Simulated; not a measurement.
# MoS2 monolayer (1T): optical mode 1 Eu to Bu single part against strain, fitted and tested on a withheld row

System: MoS2 monolayer (1T), 1 Mo and 2 S in the cell.

Method: DFT PBEsol, scalar-relativistic, plane waves, PAW; PAW set soft_1. Settings shared by all rows: cutoff 420 eV. The width is clamped, so the contraction across the strain that a free sheet shows is left out. These are harmonic frequencies at zero temperature: anharmonic shifts, linewidths and thermal expansion are left out. The starting cell was built on a prototype and not taken from a measurement. The PAW files were made for PBE; the program adapts parts of them to the functional of the run, but their partial waves stay those of PBE, an approximation that was not tested in this session. Only the zone centre was solved, so an instability at another wavevector cannot show here.

Optical modes are counted from below at rest and tracked from member to member by their patterns, and modes that stay within 0.3 cm⁻¹ of each other stand once; the cell is clamped and the atoms are relaxed; all runs use 15×15×1 k points and Methfessel-Paxton smearing of 0.2 eV.

Results; the value marked ? is withheld:

```
strain (%)  optical mode 1 Eu to Bu single part (cm⁻¹)
        -3                                      268.99
        -2                                           ?
        -1                                      252.14
         0                                      241.89
         1                                      229.25
         2                                      214.60
         3                                      200.87
         4                                      189.29
         5                                      178.31
```

What optical mode 1 Eu to Bu single part should the row at strain = -2 % hold? Fit a suitable law to the other rows.

**Law.** A mode that keeps its pattern shifts smoothly with strain, linearly at first; a cubic holds the slope and its change. In symbols, ω = c0 + c1 x + c2 x² + c3 x³, x in %, with optical mode 1 Eu to Bu single part in cm⁻¹.

**Fit.** Least squares on 8 rows gives c0 = 241.416, c1 = -12.3928, c2 = -0.69608 and c3 = 0.12982.

```
strain (%)  computed      fit  computed − fit
        -3    268.99  268.825           0.165
        -1    252.14  252.983          -0.843
         0    241.89  241.416           0.474
         1    229.25  228.457           0.793
         2    214.60  214.885          -0.285
         3    200.87  201.478          -0.608
         4    189.29  189.016           0.274
         5    178.31  178.278           0.032
```

At zero strain the mode shifts by -12.4 cm⁻¹, or -5.13 %, for each percent of strain.

**Prediction.** At strain = -2 % the law predicts 262.379 cm⁻¹. The computed value is 261.21 cm⁻¹, 1.169 below the prediction (0.4 % of it). The row lies between fitted rows, so this is an interpolation. The miss is 2.3 times the rms residual of the fit, 0.515.

Wall times in the study that this comes from, which may hold more runs than are used here (PBEsol, MoS2, 3 atoms, cutoff 420 eV), all on 4 threads of Arm Neoverse V2, shared host:

| run | k-mesh | runs | wall time |
| --- | --- | --- | --- |
| cell relaxation | 9×9×1 | 1 | 6.5 s |
| cell relaxation | 15×15×1 | 2 | 7 to 9.8 s each |
| DFPT phonons | 15×15×1 | 9 | 50 to 75 s each |
| relaxation of atoms | 15×15×1 | 8 | 14 to 15 s each |

[Logs are printed without paths, hosts, clocks, repeated set-up lines and the standing remarks that a program may print on its own settings, such as how far it seeks lower states.]

[Hosts, paths, dates, database ids (printed as entryN), source tags and the programs' standing remarks are cut or masked in the printed files.]
